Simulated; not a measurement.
## SnS2/MgBr2: short-period superlattices

Aim: gap, minibands and decay constants of SnS2/MgBr2 superlattices of several periods. The crystals are SnS2 1T layers and MgBr2 1T layers, on a common net of side 3.68 Å (+0.0 % and -3.9 % against typed lattice constants near PBE's). Layer spacings come from each crystal relaxed along the normal on that net, and the joins take the mean spacing. The stacks are then relaxed. The first steps treat the bulk crystals alone.

Program: an electronic-structure code. Level of theory: PBE+D3(BJ) DFT, plane waves, PAW files, in the first sound run; inputs show where later runs differ. Results are calculated unless marked as measured.

### Step 1. Starting point

Symmetry: P-3m1, No. 164, trigonal system. Conventional cell: a = 3.680 Å, b = 3.680 Å, c = 5.900 Å, α = 90.00°, β = 90.00°, γ = 120.00°. S has 3 Sn at 2.59 Å nearest. Nearest to Sn lie 6 S at 2.59 Å. Farther neighbours and most contacts between anions are not listed.

### Step 2. Relaxing along the normal, strain 0, crystal SnS2 1T layers

The crystal is held to the common net and relaxed along the normal.

File input.yaml:

```yaml
crystal:
  lattice:
    - [3.68, 0.0, 0.0]
    - [-1.84, 3.1869734859, 0.0]
    - [0.0, 0.0, 5.9]
  atoms:
    - { symbol: S, position: [0.3333333333, 0.6666666667, 0.0] }
    - { symbol: Sn, position: [0.0, 0.0, 0.2508474576] }
    - { symbol: S, position: [0.6666666667, 0.3333333333, 0.5016949153] }
kpoints:
  mp_grid: { grid: [8, 8, 4] }
scf:
  occupations: { method: fixed }
  max_iter: 120
hamiltonian:
  xc: pbe
  dispersion: d3bj
output: {}
relax:
  f_tol: 0.01
  max_steps: 40
  cell: { fix: [a, b, angles] }
```

Launch:

```bash
$ dft run input.yaml --threads 4 --pin off --max-ram 10240MiB --backend cpu --events-out ev --progress --plain --runs-dir out
```

Numbers of over 12 decimals in the logs are rounded to 6 here.

The program printed:

```text
Engine: dft, x86_64-unknown-linux-gnu
Pseudopotentials: kind: paw
Pseudopotential: S, paw, valence charge 6, recommended cutoff 420 eV (normal), S.paw
Pseudopotential: Sn, paw, valence charge 14, recommended cutoff 420 eV (normal), Sn.paw
Functional definition: PBE
  parameter kappa = 0.804
  parameter beta = 0.066725
  exchange = pbe_x(kappa = kappa, mu = beta*pi^2/3)
  correlation = pbe_c(beta = beta)
Crystal: 3 atoms, lattice volume = 69.196 Å³
Basis set: ecut = 420 eV, 1387 PW (Γ), exchange–correlation on 50×50×80 points (8 copies of the dense FFT grid, shifted against one another)
Bands: 17, of which v1, the nominal top of the filled ones, is band 13 counted from 1 (12 counted from 0)
Symmetry: 12 space group operations
Space group: P-3m1 (ITA 164), of the structure as read, at distance tolerance 4.1e-5 Å
k-points: 35 of 256
Non-local potential: S, projectors of the file, l = 0: 2, l = 1: 2, l = 2: 2
Non-local potential: Sn, projectors of the file, l = 0: 2, l = 1: 2, l = 2: 2, l = 3: 2
PAW form: soft (Blöchl's): semilocal exchange-correlation on the pseudo side does not see the compensation charge
PAW one-centre angular grid: S, 110 points (default); XC on 64 Gauss nodes
PAW one-centre angular grid: Sn, 590 points (default); XC on 64 Gauss nodes
Initial density: superposition of atomic densities (neutral atoms: chi_scale 0, normalization atom), corrected by the library's trained network
Initial wavefunctions: pseudopotential atomic-orbital guess
Functional: x = pbe(κ = 0.804, μ = 0.219515), c = pbe(β = 0.066725)
SCF iter   1: F=—  HF=-7830.396985 eV  |F-HF|=—  |Δ(HF+E_count)|=         —  Δρ=1.11e-3  dr2=4.86e-4  ethr=1.77e-3  ⟨swp⟩=5.0  Hψ=2793  notcnv=0  defer=66
preconditioner: auto → Resta (q_TF=auto, 2.318 Å⁻¹)  ε∞=3.0  [insulator: Δε(μ)=1.378 eV  Ē_g=15.987 eV  n_scr=22 (ndim 8)  ℏωp=22.8 eV  f_vac=0.024  ε∞_Penn≈3.0]
SCF iter   2: F=—  HF=-7830.396448 eV  |F-HF|=—  |Δ(HF+E_count)|=   5.37e-4  Δρ=5.99e-4  dr2=2.22e-4  ethr=1.87e-6  ⟨swp⟩=2.0  Hψ=1400  notcnv=0  defer=70
SCF iter   3: F=—  HF=-7830.396635 eV  |F-HF|=—  |Δ(HF+E_count)|=   1.87e-4  Δρ=3.75e-4  dr2=7.86e-5  ethr=8.54e-7  ⟨swp⟩=2.0  Hψ=1120  notcnv=0  defer=70
SCF iter   4: F=—  HF=-7830.396667 eV  |F-HF|=—  |Δ(HF+E_count)|=   3.22e-5  Δρ=1.54e-4  dr2=1.37e-5  ethr=3.02e-7  ⟨swp⟩=2.2  Hψ=812  notcnv=0  defer=66
SCF iter   5: F=—  HF=-7830.396662 eV  |F-HF|=—  |Δ(HF+E_count)|=   5.00e-6  Δρ=2.43e-5  dr2=8.13e-7  ethr=5.28e-8  ⟨swp⟩=2.0  Hψ=1050  notcnv=0  defer=70
SCF iter   6: F=—  HF=-7830.396662 eV  |F-HF|=—  |Δ(HF+E_count)|=   7.58e-8  Δρ=1.74e-5  dr2=2.03e-7  ethr=3.13e-9  ⟨swp⟩=2.1  Hψ=720  notcnv=0  defer=70
SCF iter   7: F=-7830.396662 eV  HF=-7830.396662 eV  |F-HF|=2.16e-8  |Δ(HF+E_count)|=   6.78e-8  Δρ=5.78e-6  dr2=2.36e-8  ethr=3.85e-10  ⟨swp⟩=4.5  Hψ=1968  notcnv=0
SCF 1 converged in 7 iterations: F = -7830.396662 eV  dr2 = 2.36e-8
  greatest PAW one-centre occupation: 0.993 electrons in one spin orbital (limit 2), on the Sn atom at site 1 (counted from 0), in its partial waves of l = 2
relax step   1: F+E_penalty+E_count = -7830.39666153 eV  Δ(F+E_penalty+E_count) = +0.000e0 eV  max|allowed force component| = 2.913e-2 eV/Å  Δτ_max = 0.0000 Å  P = -0.692 GPa  Ω = 69.196 Å³  fix = [a, b, alpha, beta, gamma]  reactions: a -0.706, b -0.706 GPa  (7 SCF iters, dr2 threshold 1.00e-7 eV, accepted)
Crystal: 3 atoms, lattice volume = 68.386 Å³
Basis set: ecut = 420 eV, 1363 PW (Γ), exchange–correlation on 50×50×80 points (8 copies of the dense FFT grid, shifted against one another)
Initial density: handed on by an earlier stage of this run
Initial wavefunctions: those handed on with the density
iter 1 solved again at ethr=1.07e-6 eV; its pass at ethr=3.10e-3 eV (dr2=2.77e-4 eV) is discarded
SCF iter   1: F=—  HF=-7830.398554 eV  |F-HF|=—  |Δ(HF+E_count)|=         —  Δρ=7.28e-4  dr2=2.71e-4  ethr=1.07e-6  ⟨swp⟩=2.1  Hψ=3459  notcnv=0  defer=35
automatic band count: iteration 1 solves 16 bands in place of 17: the levels show a gap, and the empty bands left out lie too high to hold charge; the band table lists the bands solved (type scf.n_extra_bands for more)
preconditioner: auto → Resta (q_TF=auto, 2.322 Å⁻¹)  ε∞=3.2  [insulator: Δε(μ)=1.326 eV  Ē_g=15.526 eV  n_scr=22 (ndim 8)  ℏωp=22.9 eV  f_vac=0.020  ε∞_Penn≈3.2]
SCF iter   2: F=—  HF=-7830.398594 eV  |F-HF|=—  |Δ(HF+E_count)|=   4.05e-5  Δρ=3.78e-4  dr2=6.96e-5  ethr=1.04e-6  ⟨swp⟩=2.0  Hψ=813  notcnv=0  defer=35
SCF iter   3: F=—  HF=-7830.398604 eV  |F-HF|=—  |Δ(HF+E_count)|=   1.01e-5  Δρ=5.49e-5  dr2=2.21e-6  ethr=2.68e-7  ⟨swp⟩=2.5  Hψ=889  notcnv=0  defer=35
SCF iter   4: F=—  HF=-7830.398607 eV  |F-HF|=—  |Δ(HF+E_count)|=   2.64e-6  Δρ=1.59e-5  dr2=3.01e-7  ethr=1.15e-9  ⟨swp⟩=5.5  Hψ=2272  notcnv=0
SCF iter   5: F=-7830.398607 eV  HF=-7830.398607 eV  |F-HF|=4.03e-8  |Δ(HF+E_count)|=   2.11e-7  Δρ=5.37e-6  dr2=2.68e-8  ethr=1.15e-9  ⟨swp⟩=5.0  Hψ=2021  notcnv=0
SCF 2 converged in 5 iterations: F = -7830.398607 eV  dr2 = 2.68e-8
relax step   2: F+E_penalty+E_count = -7830.39860715 eV  Δ(F+E_penalty+E_count) = -1.946e-3 eV  max|allowed force component| = 2.620e-2 eV/Å  Δτ_max = 0.0107 Å  P = -0.298 GPa  Ω = 68.386 Å³  energy of the carried Pulay correction = +2.074e-4 eV  fix = [a, b, alpha, beta, gamma]  reactions: a -0.432, b -0.432 GPa  (5 SCF iters, dr2 threshold 3.00e-7 eV, accepted)
Crystal: 3 atoms, lattice volume = 67.752 Å³
Basis set: ecut = 420 eV, 1339 PW (Γ), exchange–correlation on 50×50×80 points (8 copies of the dense FFT grid, shifted against one another)
iter 1 solved again at ethr=8.48e-7 eV; its pass at ethr=3.10e-3 eV (dr2=2.20e-4 eV) is discarded
SCF iter   1: F=—  HF=-7830.399031 eV  |F-HF|=—  |Δ(HF+E_count)|=         —  Δρ=7.22e-4  dr2=2.10e-4  ethr=8.48e-7  ⟨swp⟩=2.1  Hψ=3461  notcnv=0  defer=35
automatic band count: iteration 1 solves 16 bands in place of 17: the levels show a gap, and the empty bands left out lie too high to hold charge; the band table lists the bands solved (type scf.n_extra_bands for more)
preconditioner: auto → Resta (q_TF=auto, 2.326 Å⁻¹)  ε∞=3.2  [insulator: Δε(μ)=1.269 eV  Ē_g=15.522 eV  n_scr=22 (ndim 8)  ℏωp=23.0 eV  f_vac=0.017  ε∞_Penn≈3.2]
SCF iter   2: F=—  HF=-7830.399011 eV  |F-HF|=—  |Δ(HF+E_count)|=   2.00e-5  Δρ=3.91e-4  dr2=5.73e-5  ethr=8.07e-7  ⟨swp⟩=2.0  Hψ=746  notcnv=0  defer=23
SCF iter   3: F=—  HF=-7830.399045 eV  |F-HF|=—  |Δ(HF+E_count)|=   3.39e-5  Δρ=5.21e-5  dr2=2.99e-6  ethr=2.20e-7  ⟨swp⟩=2.7  Hψ=954  notcnv=0  defer=21
SCF iter   4: F=—  HF=-7830.399046 eV  |F-HF|=—  |Δ(HF+E_count)|=   1.45e-6  Δρ=1.89e-5  dr2=3.07e-7  ethr=1.15e-8  ⟨swp⟩=2.1  Hψ=776  notcnv=0  defer=2
SCF iter   5: F=-7830.399047 eV  HF=-7830.399047 eV  |F-HF|=2.86e-8  |Δ(HF+E_count)|=   5.33e-7  Δρ=4.31e-6  dr2=1.57e-8  ethr=1.65e-10  ⟨swp⟩=5.2  Hψ=2141  notcnv=0
SCF 3 converged in 5 iterations: F = -7830.399047 eV  dr2 = 1.57e-8
relax step   3: F+E_penalty+E_count = -7830.39904667 eV  Δ(F+E_penalty+E_count) = -4.395e-4 eV  max|allowed force component| = 1.788e-2 eV/Å  Δτ_max = 0.0165 Å  P = -0.301 GPa  Ω = 67.752 Å³  energy of the carried Pulay correction = +3.713e-4 eV  fix = [a, b, alpha, beta, gamma]  reactions: a -0.433, b -0.433 GPa  (5 SCF iters, dr2 threshold 4.29e-8 eV, accepted)
[...]
relax step   4: F+E_penalty+E_count = -7830.39906914 eV  Δ(F+E_penalty+E_count) = -2.246e-5 eV  max|allowed force component| = 1.840e-4 eV/Å  Δτ_max = 0.0051 Å  P = -0.280 GPa  Ω = 67.927 Å³  energy of the carried Pulay correction = +3.260e-4 eV  fix = [a, b, alpha, beta, gamma]  reactions: a -0.419, b -0.419 GPa  (5 SCF iters, dr2 threshold 2.00e-8 eV, accepted)
Initial wavefunctions: pseudopotential atomic-orbital guess (no wavefunctions were taken with the density)
iter 1 solved again at ethr=3.02e-7 eV; its pass at ethr=3.10e-3 eV (dr2=7.85e-5 eV) is discarded
SCF iter   1: F=—  HF=-7830.398743 eV  |F-HF|=—  |Δ(HF+E_count)|=         —  Δρ=1.85e-5  dr2=3.21e-8  ethr=3.02e-7  ⟨swp⟩=3.4  Hψ=4474  notcnv=0  defer=70
eigensolver tolerance schedule: the retry pair's looser diagonalisation over-reported the residual by 2441.85 of it (diagonalisation noise at 0.31 of the residual, at the tolerance the schedule requests for it); recorded, not acted on — ethr = c·dr2/N_el stays at c = 1.0e-1
preconditioner: auto → Resta (q_TF=auto, 2.325 Å⁻¹)  ε∞=3.1  [insulator: Δε(μ)=1.287 eV  Ē_g=16.020 eV  n_scr=22 (ndim 8)  ℏωp=23.0 eV  f_vac=0.019  ε∞_Penn≈3.1]
SCF iter   2: F=—  HF=-7830.398788 eV  |F-HF|=—  |Δ(HF+E_count)|=   4.49e-5  Δρ=9.62e-6  dr2=8.87e-9  ethr=1.24e-10  ⟨swp⟩=2.5  Hψ=1113  notcnv=0  defer=65
SCF iter   3: F=—  HF=-7830.398788 eV  |F-HF|=—  |Δ(HF+E_count)|=   4.33e-8  Δρ=1.18e-6  dr2=5.39e-10  ethr=3.41e-11  ⟨swp⟩=2.0  Hψ=1050  notcnv=0  defer=65
SCF iter   4: F=—  HF=-7830.398788 eV  |F-HF|=—  |Δ(HF+E_count)|=  2.53e-10  Δρ=2.58e-7  dr2=3.39e-11  ethr=2.07e-12  ⟨swp⟩=2.0  Hψ=1050  notcnv=0  defer=65
SCF iter   5: F=-7830.398788 eV  HF=-7830.398788 eV  |F-HF|=5.46e-12  |Δ(HF+E_count)|=  5.64e-11  Δρ=8.24e-8  dr2=8.69e-12  ethr=1.00e-12  ⟨swp⟩=6.2  Hψ=2614  notcnv=0
SCF 5 converged in 5 iterations: F = -7830.398788 eV  dr2 = 8.69e-12
relax step   5: F+E_penalty+E_count = -7830.39878826 eV  Δ(F+E_penalty+E_count) = +2.809e-4 eV  max|allowed force component| = 3.220e-4 eV/Å  Δτ_max = 0.0000 Å  P = -0.281 GPa  Ω = 67.927 Å³  fix = [a, b, alpha, beta, gamma]  reactions: a -0.418, b -0.418 GPa  stress off target by 4.72e-3 GPa on what of the cell is left free  SCF on the basis re-selected at this cell (its energy is not comparable with the rows above)  (5 SCF iters)
basis re-selected at this cell: Δ(F+E_penalty+E_count) = +2.809e-4 eV, ΔP = -0.000 GPa vs the last step (what re-selecting the basis moved, of the pressure what is left beyond the Pulay correction that the steps carried, after the strain that the cell walked since its last selection, with what the two solves' SCF thresholds leave and, on support functions, any second-order correction that the steps lacked; it is no m [...]
SCF converged after 5 iterations
Free energy (F): -7830.398788 eV
Harris-Foulkes:  -7830.398788 eV  (|F-HF|=5.46e-12)
Internal energy: -7830.398788 eV  (E = F + TS)
E sigma→0 (E₀):  -7830.398788 eV
Fermi energy:    6.668252 eV
--- Per-component energies (eV) ---
  E_band       = -117.973845
  E_kinetic    = 400.402078
  E_local      = -1539.832223  (includes V_loc(G=0)·N_el)
  E_nonlocal   = 26.998940
  E_hartree    = 819.007393
  E_xc         = -574.705158
  E_vxc        = -268.746737  (∫ρ·V_xc dr)
  E_paw        = -5343.149122  (= ΣΔE_a)
  E_vpaw       = -374.810780  (= ΣTr[D̂ρ^β])
  E_aug_tail   = 0.000003  (compensation charges beyond the density's cutoff)
  E_ewald      = -1618.139346
  E_disp       = -0.981352  (pairwise vdW)
  E_smearing   = -0.000000  (= −TS)
  E_closure    = -0.000000  (closes the sum)
  Σ components = -7830.398788   (vs F -7830.398788, Δ=0.00e0)
--- Forces (eV/Å), atoms counted from 1 ---
  atom   1  S      0.00000000     0.00000000    -0.00032200
  atom   2  Sn     0.00000000    -0.00000000     0.00000000
  atom   3  S      0.00000000    -0.00000000     0.00032200
  max |Σ_I F_I| component: 1.18e-30 eV/Å
--- Stress (GPa, compression-positive) ---
       -0.418417      -0.000000       0.000000
        0.000000      -0.418417      -0.000000
       -0.000000      -0.000000      -0.004722
  P = ⅓ Tr σ = -0.2805 GPa (-2.805 kbar)
--- Relaxed structure (4 steps of the walk, 4 accepted, 1 SCFs on fresh bases) ---
  F+E_penalty+E_count = -7830.39878826 eV   max|allowed force component| = 3.220e-4 eV/Å   (the final SCF, on the basis selected at the relaxed cell)
  cell:  # Å, volume = 67.9273 Å³
    - [3.680000, 0, 0]
    - [-1.840000, 3.186973, 0]
    - [0, 0, 5.791856]
  atoms:
    - { symbol: S, position: [0.333333, 0.666667, -0.00373582] }
    - { symbol: Sn, position: [0, 0, 0.250847] }
    - { symbol: S, position: [0.666667, 0.333333, 0.505431] }
```

The job ended after 2.6 s (4 threads of Intel Xeon 6975P-C (Granite Rapids), shared host; peak memory 0.44 GiB).

Relaxation path:

| step | energy less that of the first step (eV) | largest force component (eV/Å) | pressure (GPa) | volume (Å³) |
| --- | --- | --- | --- | --- |
| 1 | 0.0000 | 0.0291 | -0.69 | 69.20 |
| 2 | -0.0019 | 0.0262 | -0.30 | 68.39 |
| 3 | -0.0024 | 0.0179 | -0.30 | 67.75 |
| 4 | -0.0024 | 0.0002 | -0.28 | 67.93 |
| 5* | -0.0021 | 0.0003 | -0.28 | 67.93 |

Relaxation steps marked * repeat the geometry before them on a plane-wave basis chosen anew for their cell, so energy and pressure can jump there.

Forces are held to the 12 operations that the run works with; a distortion that breaks them can't arise in this run.

| conventional cell, symmetrised | before | after | change |
| --- | --- | --- | --- |
| a (Å) | 3.680 | 3.680 | -0.0 % |
| b (Å) | 3.680 | 3.680 | -0.0 % |
| c (Å) | 5.900 | 5.792 | -1.8 % |
| volume (Å³/atom) | 23.07 | 22.64 | -1.8 % |

The atoms that moved most (Å, as changes of fractional coordinates times the final cell):

```csv
atom,dx,dy,dz,length
S3,0.000,0.000,0.022,0.022
S1,0.000,0.000,-0.022,0.022
```

Final coordinates:

```xyz
3
Lattice="3.6800 0.0000 0.0000 -1.8400 3.1870 0.0000 0.0000 0.0000 5.7919" Properties=species:S:1:pos:R:3 pbc="T T T"
S     0.0000    2.1246   -0.0216
Sn    0.0000    0.0000    1.4529
S     1.8400    1.0623    2.9274
```

Numbers from this step:

| Item | Value |
| --- | --- |
| free energy | -7830.3988 eV |
| Fermi energy | 6.668 eV |
| pressure | -0.2805 GPa |

The relaxation ends with a largest force component of 3.2e-4 eV/Å.

### Step 3. Band edges, strain 0, crystal SnS2 1T layers

This step: PBE DFT, plane waves, PAW files.

The band edges of this cell are searched, off the mesh as well.

File input.yaml:

```yaml
crystal:
  lattice:
    - [3.68, 0.0, 0.0]
    - [-1.84, 3.1869734859, 0.0]
    - [0.0, 0.0, 5.7918563151]
  atoms:
    - { symbol: S, position: [0.3333333333, 0.6666666667, -0.0037358161] }
    - { symbol: Sn, position: [0.0, 0.0, 0.2508474576] }
    - { symbol: S, position: [0.6666666667, 0.3333333333, 0.5054307314] }
kpoints:
  mp_grid: { grid: [8, 8, 4] }
  band_path: { path: [VBM, CBM], npoints: 24 }
scf:
  occupations: { method: fixed }
  max_iter: 120
hamiltonian:
  xc: pbe
output:
  eigenvalues: true
checkpoint:
  write: SnS2.run
  compress: false
  write_wavefunctions: false
```

The program printed:

```text
[...]
Crystal: 3 atoms, lattice volume = 67.927 Å³
Basis set: ecut = 420 eV, 1339 PW (Γ)
Bands: 17, of which v1, the nominal top of the filled ones, is band 13 counted from 1 (12 counted from 0)
Symmetry: 12 space group operations
[...]
k-points: 35 of 256
[...]
SCF iter   1: F=—  HF=-7829.417966 eV  |F-HF|=—  |Δ(HF+E_count)|=         —  Δρ=1.11e-3  dr2=5.29e-4  ethr=1.77e-3  ⟨swp⟩=5.0  Hψ=2789  notcnv=0  defer=66
[...]
SCF iter   7: F=-7829.417480 eV  HF=-7829.417480 eV  |F-HF|=1.89e-8  |Δ(HF+E_count)|=   9.58e-8  Δρ=5.47e-6  dr2=2.12e-8  ethr=3.85e-10  ⟨swp⟩=6.1  Hψ=2523  notcnv=0
SCF 1 converged in 7 iterations: F = -7829.417480 eV  dr2 = 2.12e-8
[...]
NSCF: frozen V_eff on 34 k-points
[...]
SCF converged after 7 iterations
Free energy (F): -7829.417480 eV
[...]
Internal energy: -7829.417480 eV  (E = F + TS)
E sigma→0 (E₀):  -7829.417480 eV
Fermi energy:    6.668282 eV
[...]
--- Band table (eV; the first three rows and the last of 35) ---
  k-point 0: bands = [... 9 lower, 5.8788, 6.1131, 6.1131, 6.6683, 8.2936, 10.1060, 11.9021, 11.9021]
  k-point 1: bands = [... 9 lower, 5.8125, 5.8125, 6.2100, 6.2100, 9.0439, 10.1510, 11.7426, 11.7426]
  k-point 2: bands = [... 9 lower, 5.7696, 5.7696, 6.2844, 6.2844, 9.5311, 10.1822, 11.5945, 11.5945]
  k-point 34: bands = [... 9 lower, 2.6547, 3.3571, 6.1832, 6.2942, 9.3701, 11.8561, 11.9862, 13.3297]
```

Elapsed: 1.5 s, on 4 threads; peak memory 0.41 GiB; 4.8 s of CPU time.

This step gave:

- free energy: -7829.4175 eV
- gap on the k-mesh: 1.287 eV
- gap on path: 1.191 eV, by band count; negative where bands overlap
- edge places on path: 0, 0.9620 1/A along the path

Electronic bands along the path, in eV, zero at the Fermi level (highest filled level under fixed occupations); v1 is the highest filled band, c1 the lowest empty one:

```
  point     v4     v3     v2     v1    c1    c2    c3    c4
    VBM  -1.19  -0.58  -0.51   0.01  2.04  3.78  5.04  5.36
halfway  -2.33  -1.60  -0.68  -0.31  2.26  4.72  5.88  6.30
    CBM  -2.50  -2.15  -0.89  -0.71  1.20  4.54  6.15  6.42
```

The electronic bands as a text plot (rows in eV, shown from -7.0 to 5.3 only; labels by their first letter):

```
    5.1 |++++++++++++++++++++++
    4.6 |               +++++++++++++++++++++++++++++++++++++++++
    4.1 |    +++++++++++
    3.5 |++++
    3.0 |
    2.5 |        +++++++++++++++++++++
    2.0 |++++++++                     +++++++
    1.5 |                                    +++++++++++++++++
    1.0 |                                                     +++
    0.5 |
   -0.1 |*****************************
   -0.6 |********************************************************
   -1.1 |********         *******            ********************
   -1.6 |*****************       ********
   -2.1 |             ****************   ************************
   -2.6 |                    ****     ***************************
   -3.1 |                        ************
   -3.7 |                                    *******
   -4.2 |                                           **********
   -4.7 |                                                     ***
   -5.2 |
   -5.7 |**********************************
   -6.2 |                                  *********
   -6.7 |                                           *************
         V                                                      C
```

The searched edges give 1.19 eV, under the 1.29 eV of the mesh, which misses an edge.

(Part 1 of 4 ends here.)

[Logs are printed without paths, hosts, clocks, repeated set-up lines and the standing remarks that a program may print on its own settings, such as how far it seeks lower states.]

[Hosts, paths, dates, database ids (printed as entryN), source tags and the programs' standing remarks are cut or masked in the printed files.]
